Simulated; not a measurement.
# AlN (honeycomb bilayer): band edges against the vacuum level

Aim: where the band edges of AlN (honeycomb bilayer) lie below the vacuum, level by level.

Main program and level: unnamed code; density functionals and G0W0, plane waves, PAW, Coulomb interaction cut off across the vacuum.

## 1. The starting structure

The cell holds 4 atoms: 2 Al and 2 N. Its edges and angles: a = 3.119 Å, b = 3.119 Å, c = 30.400 Å, α = 90.0°, β = 90.0°, γ = 120.0°. Regions: layer 1 (AlN-hc), 2 atoms (1 Al and 1 N); layer 2 (AlN-hc), 2 atoms (1 Al and 1 N). Vacuum lies along c.

Coordinates:

```cif
data_structure
_symmetry_space_group_name_H-M 'P 1'
_symmetry_Int_Tables_number 1
_cell_length_a 3.1192
_cell_length_b 3.1192
_cell_length_c 30.4000
_cell_angle_alpha 90.000
_cell_angle_beta 90.000
_cell_angle_gamma 120.000
_cell_volume 256.15
loop_
_atom_site_label
_atom_site_type_symbol
_atom_site_fract_x
_atom_site_fract_y
_atom_site_fract_z
_atom_site_occupancy
Al1 Al 0.33333 0.66667 0.44109 1
N2 N 0.66667 0.33333 0.44077 1
Al3 Al 0.33333 0.66667 0.55891 1
N4 N 0.00000 0.00000 0.55923 1
```

The structure was relaxed with PBE-D3(BJ). The runs that relaxed it are not among those shown. The Coulomb interaction is cut off across the vacuum.

## 2. PBE, 9×9×1 mesh

The cheap functional maps the bands first; the places of the edges decide which points the dearer methods must see.

This step: DFT, PBE, plane waves, PAW; PAW set soft_1.

Contents of input.yaml:

```yaml
crystal:
  lattice:
    - [3.1192292217, 0.0, 0.0]
    - [-1.5596146108, 2.7013317462, 0.0]
    - [0.0, 0.0, 30.4]
  atoms:
    - { symbol: Al, position: [0.3333333333, 0.6666666667, 0.4410943221] }
    - { symbol: "N", position: [0.6666666667, 0.3333333333, 0.4407651206] }
    - { symbol: Al, position: [0.3333333333, 0.6666666667, 0.5589056779] }
    - { symbol: "N", position: [0.0, 0.0, 0.5592348794] }
  periodic: [true, true, false]
kpoints:
  mp_grid: { grid: [9, 9, 1] }
  band_path:
    path:
      - [0, 0, 0]
      - [0.5, 0, 0]
      - [0.3333333333333, 0.3333333333333, 0]
      - [0, 0, 0]
    npoints: 10
hamiltonian:
  xc: pbe
  pseudopotentials: { kind: paw, paw: { folder: soft_1 } }
scf:
  occupations: { method: fermi_dirac, width: 0.02 }
  n_extra_bands: 5
output:
  eigenvalues: true
  write_density: true
  write_potential: true
  elf: true
  volumetric_format: npy
```

Run with:

```sh
$ dft run input.yaml --threads 4 --pin off --max-ram 17510MiB --backend cpu --events-out ev --progress --plain --runs-dir out
```

Numbers of over 12 decimals in the logs are rounded to 6 here.

Output:

```text
scf.n_extra_bands = 5 over 8 filled bands (N_el = 16.0): the run solves 13 bands
Engine: dft, aarch64-unknown-linux-gnu
Pseudopotentials: kind: paw
Pseudopotential: Al, paw, valence charge 3, recommended cutoff 420 eV (normal), soft_1/Al.paw
Pseudopotential: N, paw, valence charge 5, recommended cutoff 420 eV (normal), soft_1/N.paw
Functional definition: PBE
  parameter kappa = 0.804
  parameter beta = 0.066725
  exchange = pbe_x(kappa = kappa, mu = beta*pi^2/3)
  correlation = pbe_c(beta = beta)
Crystal: 4 atoms, lattice volume = 256.153 Å³
Basis set: ecut = 420 eV, 4973 PW (Γ)
Bands: 13, of which v1, the nominal top of the filled ones, is band 8 counted from 1 (7 counted from 0)
Symmetry: 12 space group operations
Space group: P-3m1 (ITA 164), of the structure as read, at distance tolerance 6.4e-5 Å
k-points: 12 of 81
Non-local potential: Al, projectors of the file, l = 0: 2, l = 1: 2, l = 2: 1
Non-local potential: N, projectors of the file, l = 0: 2, l = 1: 2, l = 2: 1
PAW form: soft (Blöchl's): semilocal exchange-correlation on the pseudo side does not see the compensation charge
PAW one-centre angular grid: Al, 110 points (default); XC on 64 Gauss nodes
PAW one-centre angular grid: N, 110 points (default); XC on 64 Gauss nodes
Initial density: superposition of atomic densities (neutral atoms: chi_scale 0, normalization atom)
Initial wavefunctions: pseudopotential atomic-orbital guess
Functional: x = pbe(κ = 0.804, μ = 0.219515), c = pbe(β = 0.066725)
SCF iter   1: F=—  HF=-1853.830141 eV  |F-HF|=—  |Δ(HF+E_count)|=         —  Δρ=8.39e-2  dr2=2.46e1  ethr=3.10e-3  ⟨swp⟩=12.3  Hψ=1698  notcnv=0
preconditioner: auto → none  [insulator: Δε(μ)=5.261 eV  Ē_g=14.077 eV  σ=0.020 eV  W_gap=1.00  n_scr=16 (ndim 8)  ℏωp=9.3 eV  f_vac=0.700  D(μ)=0.00/eV (n_scr^D=0)  ε∞_Penn≈1.4]
SCF iter   2: F=—  HF=-1848.290329 eV  |F-HF|=—  |Δ(HF+E_count)|=    5.54e0  Δρ=5.78e-2  dr2=6.59e0  ethr=3.10e-3  ⟨swp⟩=5.8  Hψ=660  notcnv=0  defer=12
SCF iter   3: F=—  HF=-1846.532470 eV  |F-HF|=—  |Δ(HF+E_count)|=    1.76e0  Δρ=1.29e-2  dr2=2.96e-1  ethr=3.10e-3  ⟨swp⟩=3.6  Hψ=484  notcnv=0  defer=12
SCF iter   4: F=—  HF=-1846.480643 eV  |F-HF|=—  |Δ(HF+E_count)|=   5.18e-2  Δρ=3.26e-3  dr2=6.55e-2  ethr=1.85e-3  ⟨swp⟩=5.0  Hψ=455  notcnv=0  defer=12
SCF iter   5: F=—  HF=-1846.464576 eV  |F-HF|=—  |Δ(HF+E_count)|=   1.61e-2  Δρ=1.56e-3  dr2=9.58e-3  ethr=4.10e-4  ⟨swp⟩=4.5  Hψ=330  notcnv=0  defer=12
SCF iter   6: F=—  HF=-1846.462210 eV  |F-HF|=—  |Δ(HF+E_count)|=   2.37e-3  Δρ=5.61e-4  dr2=1.28e-3  ethr=5.99e-5  ⟨swp⟩=3.4  Hψ=298  notcnv=0  defer=12
SCF iter   7: F=—  HF=-1846.461797 eV  |F-HF|=—  |Δ(HF+E_count)|=   4.13e-4  Δρ=5.00e-5  dr2=2.10e-5  ethr=8.03e-6  ⟨swp⟩=3.7  Hψ=308  notcnv=0  defer=12
SCF iter   8: F=—  HF=-1846.461795 eV  |F-HF|=—  |Δ(HF+E_count)|=   2.69e-6  Δρ=2.03e-5  dr2=2.42e-6  ethr=1.31e-7  ⟨swp⟩=3.2  Hψ=324  notcnv=0  defer=12
SCF iter   9: F=—  HF=-1846.461794 eV  |F-HF|=—  |Δ(HF+E_count)|=   4.88e-7  Δρ=4.74e-6  dr2=1.11e-7  ethr=1.51e-8  ⟨swp⟩=2.8  Hψ=245  notcnv=0  defer=12
SCF iter  10: F=-1846.461794 eV  HF=-1846.461794 eV  |F-HF|=1.19e-9  |Δ(HF+E_count)|=   1.67e-8  Δρ=6.68e-7  dr2=1.51e-9  ethr=6.25e-10  ⟨swp⟩=14.1  Hψ=1103  notcnv=0
SCF 1 converged in 10 iterations: F = -1846.461794 eV  dr2 = 1.51e-9
[...]
NSCF: frozen V_eff on 31 k-points
WARN: The output density's exchange-correlation potential varies sharply where the density is thin. Do not read a vacuum level from v_tot or v_xc, or from such a field of the output density. On a cell that repeats whose density bears no net charge and no dipole along the vacuum's axis use v_es (v_loc + v_h of the components); under efield.dipole_correction with no amplitude use v_es + v_field, which holds any externa [...]
SCF converged after 10 iterations
Free energy (F): -1846.461794 eV
Harris-Foulkes:  -1846.461794 eV  (|F-HF|=1.19e-9)
Internal energy: -1846.461794 eV  (E = F + TS)
E sigma→0 (E₀):  -1846.461794 eV
Fermi energy:    -4.099367 eV
--- Per-component energies (eV) ---
  E_band       = -161.637677
  E_kinetic    = 306.587948
  E_local      = -15605.909532  (includes V_loc(G=0)·N_el)
  E_nonlocal   = 90.426832
  E_hartree    = 7652.467200
  E_xc         = -194.835245
  E_vxc        = -209.360898  (∫ρ·V_xc dr)
  E_paw        = -1195.872029  (= ΣΔE_a)
  E_vpaw       = -48.315863  (= ΣTr[D̂ρ^β])
  E_aug_tail   = 0.001758  (compensation charges beyond the density's cutoff)
  E_ewald      = 7100.671275
  E_smearing   = -0.000000  (= −TS)
  E_closure    = 0.000000  (closes the sum)
  Σ components = -1846.461794   (vs F -1846.461794, Δ=0.00e0)
--- Band table (eV; the first three rows and the last of 12) ---
  k-point 0: bands = [... 4 lower, -6.0870, -6.0870, -6.0751, -6.0751, -2.8487, -1.3557 (-1.3557°), -0.1850 (-0.2067°), 0.2172, ... 1 higher]
  k-point 1: bands = [... 4 lower, -6.7331, -6.6367, -6.1901, -6.1648, -2.3674, -1.0314 (-1.0316°), 0.0290 (0.0127°), 0.5241, ... 1 higher]
  k-point 2: bands = [... 4 lower, -7.4722, -6.4672, -6.4286, -6.3860, -1.4453, -0.3652 (-0.3652°), 0.4083 (0.4066°), 1.3029, ... 1 higher]
  k-point 11: bands = [... 4 lower, -8.9810, -8.9810, -5.3898, -5.3898, -0.5847, 1.5028, 2.3532, 2.9325, ... 1 higher]
  ° read free of the cell's end (the report's vacuum.weakly_bound_levels)
```

The job ended after 2.2 s (4 threads of Arm Neoverse V1, shared host; peak memory 0.48 GiB).

Reading the cycles: dr2 is the Hartree energy of the density residual (eV), the measure of convergence; HF is the Harris–Foulkes estimate of the energy, which meets the free energy F at convergence.

Numbers from this step:

* filled bands: 8
* gap: 2.513 eV
* valence top at: k = (0.300, 0.300, 0.000)
* conduction bottom at: Γ
* least direct gap: 3.226 eV
* cell height: 30.40 Å
* thickness between outer atoms: 3.601 Å
* ionisation potential (top face): 5.362 eV
* electron affinity (top face): 2.849 eV

The gap is indirect, with the least direct gap 0.71 eV higher.

Table of planar mean of the electrostatic potential energy by height above the sheet's middle:

| height above the sheet's middle (Å) | planar mean of the electrostatic potential energy (eV) |
| --- | --- |
| -6.0 | -4.0e-4 |
| -5.5 | -0.00151 |
| -5.0 | -0.00594 |
| -4.5 | -0.0239 |
| -4.0 | -0.0999 |
| -3.5 | -0.402 |
| -3.0 | -1.64 |
| -2.5 | -6.65 |
| -2.0 | -13.6 |
| -1.5 | -12.8 |
| -1.0 | -5.29 |
| -0.5 | -1.33 |
| 0.0 | -0.550 |
| 0.5 | -1.33 |
| 1.0 | -5.29 |
| 1.5 | -12.8 |
| 2.0 | -13.6 |
| 2.5 | -6.65 |
| 3.0 | -1.64 |
| 3.5 | -0.402 |
| 4.0 | -0.0999 |
| 4.5 | -0.0239 |
| 5.0 | -0.00594 |
| 5.5 | -0.00151 |
| 6.0 | -4.0e-4 |

## 3. HSE06, 6×6×1 mesh

HSE06 mixes in a quarter of exact exchange at short range. Exchange couples all pairs of k points, which makes a full band path dear, so levels are read on the mesh and at chosen points.

This step: DFT, HSE06, plane waves, PAW; PAW set soft_1.

input.yaml, the sections that differ from step 2:

```yaml
kpoints:
  mp_grid: { grid: [6, 6, 1] }
  band_path:
    path:
      - [0.0, 0.0, 0.0]
      - [0.5, 0.0, 0.0]
      - [0.3333333333, 0.3333333333, 0.0]
      - [0.3, 0.3, 0.0]
    npoints: 1
hamiltonian:
  xc: hse06
  pseudopotentials: { kind: paw, paw: { folder: soft_1 } }
scf:
  occupations: { method: fixed }
  n_extra_bands: 5
# crystal, output: as in step 2
```

Output:

```text
[...]
davidson cushion auto → on  (no smearing: the cushion is to keep the highest requested band from converging to the state above it; pin scf.eigensolver.cushion to override)
Crystal: 4 atoms, lattice volume = 256.153 Å³
Basis set: ecut = 420 eV, 4973 PW (Γ)
Bands: 13, of which v1, the nominal top of the filled ones, is band 8 counted from 1 (7 counted from 0)
[... 1 set-up line left out ...]
[...]
k-points: 7 of 36
[...]
SCF iter   1: F=—  HF=-1853.804124 eV  |F-HF|=—  |Δ(HF+E_count)|=         —  Δρ=8.46e-2  dr2=2.50e1  ethr=1.00e-1  ⟨swp⟩=5.7  Hψ=358  notcnv=0
[...]
SCF iter   7: F=-1846.447027 eV  HF=-1846.447046 eV  |F-HF|=1.93e-5  |Δ(HF+E_count)|=   7.62e-4  Δρ=5.62e-5  dr2=2.45e-5  ethr=1.34e-5  ⟨swp⟩=3.9  Hψ=262  notcnv=0  defer=5
SCF 1 stopped early in 7 iterations: F = -1846.447027 eV  dr2 = 2.45e-5
[...]
NSCF: frozen V_eff on 4 k-points
[...]
hybrid SCF converged: 2 outer / 8 inner (+7 warm-up), last move |dexx| = 1.60e-7 eV, tail = 8.46e-8 eV
Stability not checked: this state was not tested for a lower state beside it, because the functional holds exact exchange (a hybrid, or Hartree-Fock), whose exchange loop this test does not read (fock_operator; see scf.lower_state_search)
Free energy (F): -1847.170442 eV
Frozen-core exchange: fock
[...]
Internal energy: -1847.170442 eV  (E = F + TS)
E sigma→0 (E₀):  -1847.170442 eV
Fermi energy:    -6.124484 eV
[...]
--- Band table (eV; the first three rows and the last of 7) ---
  k-point 0: bands = [... 4 lower, -6.9298, -6.9298, -6.9153, -6.9153, -2.4580, -1.0026, -0.0240, 0.3561, ... 1 higher]
  k-point 1: bands = [... 4 lower, -8.2151, -7.5090, -7.1634, -7.1252, -1.5323, -0.3839, 0.4854, 0.9837, ... 1 higher]
  k-point 2: bands = [... 4 lower, -7.5762, -7.5533, -7.5157, -6.7010, -0.1514, 0.5594, 0.9174, 2.4608, ... 1 higher]
  k-point 6: bands = [... 4 lower, -10.0589, -10.0589, -6.1245, -6.1245, -0.0553, 2.1285, 3.0689, 3.4226, ... 1 higher]
  the weakly bound empty levels are not read free of the cell's end (exact_exchange)
```

It took 38 s on 4 threads; peak memory 2.4 GiB; 2.4 min of CPU time.

This step gave:

| Quantity | Value |
| --- | --- |
| gap | 3.635 eV |
| valence top at | k = (0.300, 0.300, 0.000) |
| conduction bottom at | Γ |
| least direct gap | 4.457 eV |
| cell height | 30.40 Å |
| thickness between outer atoms | 3.601 Å |
| ionisation potential (top face) | 6.093 eV |
| electron affinity (top face) | 2.458 eV |
| exact-exchange fraction | 0.25 |

The gap stands +1.12 eV against PBE.

## 4. G0W0@PBE, 160 bands, 6×6×1 mesh

G0W0 replaces the xc potential by the self-energy, built once from these orbitals. Only a window of levels is corrected, while the sums run over the empty bands that the input names. This step takes PAW set soft_1 files.

This step: G0W0 on PBE, plane waves, PAW; PAW set soft_1.

Contents of input.yaml:

```yaml
crystal:
  lattice:
    - [3.1192292217, 0.0, 0.0]
    - [-1.5596146108, 2.7013317462, 0.0]
    - [0.0, 0.0, 30.4]
  atoms:
    - { symbol: Al, position: [0.3333333333, 0.6666666667, 0.4410943221] }
    - { symbol: "N", position: [0.6666666667, 0.3333333333, 0.4407651206] }
    - { symbol: Al, position: [0.3333333333, 0.6666666667, 0.5589056779] }
    - { symbol: "N", position: [0.0, 0.0, 0.5592348794] }
  periodic: [true, true, false]
kpoints:
  mp_grid: { grid: [6, 6, 1] }
hamiltonian:
  xc: pbe
  pseudopotentials: { kind: paw, paw: { folder: soft_1 } }
scf:
  occupations: { method: fixed }
gw:
  n_empty_bands: 152
  ecut_chi: 41
  qp_bands: [v2, c2]
  qp_kpoints: band_edges
  screening: { model: contour_deformation }
```

Output:

```text
[...]
Crystal: 4 atoms, lattice volume = 256.153 Å³
Basis set: ecut = 420 eV, 4973 PW (Γ)
Bands: 12, of which v1, the nominal top of the filled ones, is band 8 counted from 1 (7 counted from 0)
[... 1 set-up line left out ...]
[...]
k-points: 7 of 36
[...]
1    10     -0.7150    -4.1838    -2.1433    -7.2242  0.8398     0.1959     0.1821  root
[...]
6     7     -5.3885   -19.4870     3.0749   -15.6194  0.7598    -6.1939    -6.1812  root
     6     8     -5.3885   -19.4870     3.0749   -15.6194  0.7598    -6.1939    -6.1812  root
     6     9     -0.5841    -4.5005    -3.4290    -8.8845  0.8013     0.3881     0.3707  root
     6    10      1.5034    -4.2831    -3.5266    -8.9233  0.7887     2.6510     2.6168  root
[key lines of the parts left out:]
SCF converged after 9 iterations
Free energy (F): -1846.460301 eV
Fermi energy:    -5.388494 eV
```

Elapsed: 13 s, on 4 threads; peak memory 0.77 GiB; 50 s of CPU time.

Numbers from this step:

- bands summed: 160
- plane waves in the screening matrix: 169
- G0W0 gap on the mesh: 4.149 eV
- k of the valence top: 0.3333, 0.3333, 0
- k of the conduction bottom: 0, 0, 0
- starting gap on the mesh: 2.540 eV
- least direct G0W0 gap on the computed points: 4.733 eV

The gap on the mesh goes from 2.54 eV to 4.15 eV, a correction of +1.61 eV. Between the two edge states, bare exchange in place of the xc potential would open the gap by 7.34 eV, and correlation takes back 5.73 eV. The start differs from the 2.51 eV found before because this mesh misses an edge.

## 5. G0W0@PBE, 385 bands, 6×6×1 mesh

Bands and screening cutoff are moved together, since each hides the error of the other.

input.yaml, as its differences from that of step 4:

```diff
@@ -18,5 +18,6 @@
   occupations: { method: fixed }
+  convergence: { dr2_threshold: 1.0e-10 }
 gw:
-  n_empty_bands: 152
-  ecut_chi: 41
+  n_empty_bands: 377
+  ecut_chi: 75.0
   qp_bands: [v2, c2]
```

Output:

```text
[...]
Crystal: 4 atoms, lattice volume = 256.153 Å³
Basis set: ecut = 420 eV, 4973 PW (Γ)
Bands: 12, of which v1, the nominal top of the filled ones, is band 8 counted from 1 (7 counted from 0)
[... 1 set-up line left out ...]
[...]
k-points: 7 of 36
[...]
1    10     -0.7148    -4.1837    -2.2143    -7.2239  0.8380     0.1223     0.1111  root
[...]
6     7     -5.3882   -19.4870     2.8368   -15.6193  0.7521    -6.4410    -6.4190  root
     6     8     -5.3882   -19.4870     2.8368   -15.6193  0.7521    -6.4410    -6.4190  root
     6     9     -0.5838    -4.5005    -3.5501    -8.8843  0.8001     0.2626     0.2498  root
     6    10      1.5037    -4.2831    -3.6593    -8.9230  0.7862     2.5079     2.4842  root
[key lines of the parts left out:]
SCF converged after 11 iterations
Free energy (F): -1846.460301 eV
Fermi energy:    -5.388209 eV
```

Run time: 60 s. Hardware: 4 threads; peak memory 1.8 GiB.

Numbers from this step:

| Property | Result |
| --- | --- |
| bands summed | 385 |
| plane waves in the screening matrix | 367 |
| G0W0 gap on the mesh | 4.372 eV |
| k of the valence top | 0.3333, 0.3333, 0 |
| k of the conduction bottom | 0, 0, 0 |
| starting gap on the mesh | 2.540 eV |
| least direct G0W0 gap on the computed points | 4.997 eV |

Against the run with 6×6×1 mesh, 152 empty bands, screening to 41 eV, PAW set soft_1 files, the gap moves by +0.22 eV.

## 6. Edges on one scale

Energies in eV below the vacuum level of the top face. Times are wall times on 4 threads of Arm Neoverse V1, shared host, good to a factor of about two.

| level | mesh | ionisation potential | electron affinity | difference | time |
| --- | --- | --- | --- | --- | --- |
| PBE | 9×9×1 | 5.36 | 2.85 | 2.51 | 2.2 s |
| HSE06 | 6×6×1 | 6.09 | 2.46 | 3.64 | 38 s |
| G0W0@PBE, 160 bands | 6×6×1 | 6.18 | 2.03 | 4.15 | 13 s |
| G0W0@PBE, 385 bands | 6×6×1 | 6.42 | 2.05 | 4.37 | 60 s |

## 7. Summary of results

* PBE: IP 5.36 eV, EA 2.85 eV
* HSE06: IP 6.09 eV, EA 2.46 eV
* G0W0@PBE, 385 bands (short of the band limit): IP 6.42 eV, EA 2.05 eV
* estimated G0W0 limit: IP 6.59 eV, EA 2.06 eV
* known limits: not at the basis limit; coarse mesh for a sheet

What this shows: From 160 to 385 bands the ionisation potential grows by +0.24 eV while the gap changes by +0.22 eV. A line in one over the bands estimates limits of 6.59 eV and 2.06 eV. Absolute G0W0 levels, the valence edge above all, usually converge more slowly with bands than the gap, and all values hold for this one mesh. The mesh in the plane is coarse for a sheet; gap and any exciton binding can still move on denser ones.

[Paths, hosts, dates, memory and timing lines, banners, echoed tables and standing remarks are left out of the program output.]

[Logs are printed without paths, hosts, clocks, repeated set-up lines and the standing remarks that a program may print on its own settings, such as how far it seeks lower states.]

[Runs of the session that timed out or met a known fault of the program may be left out.]

[Cells called generated may have been cut or substituted from an entry of the Crystallography Open Database or the Materials Project.]

[Hosts, paths, dates, database ids (printed as entryN), source tags and the programs' standing remarks are cut or masked in the printed files.]
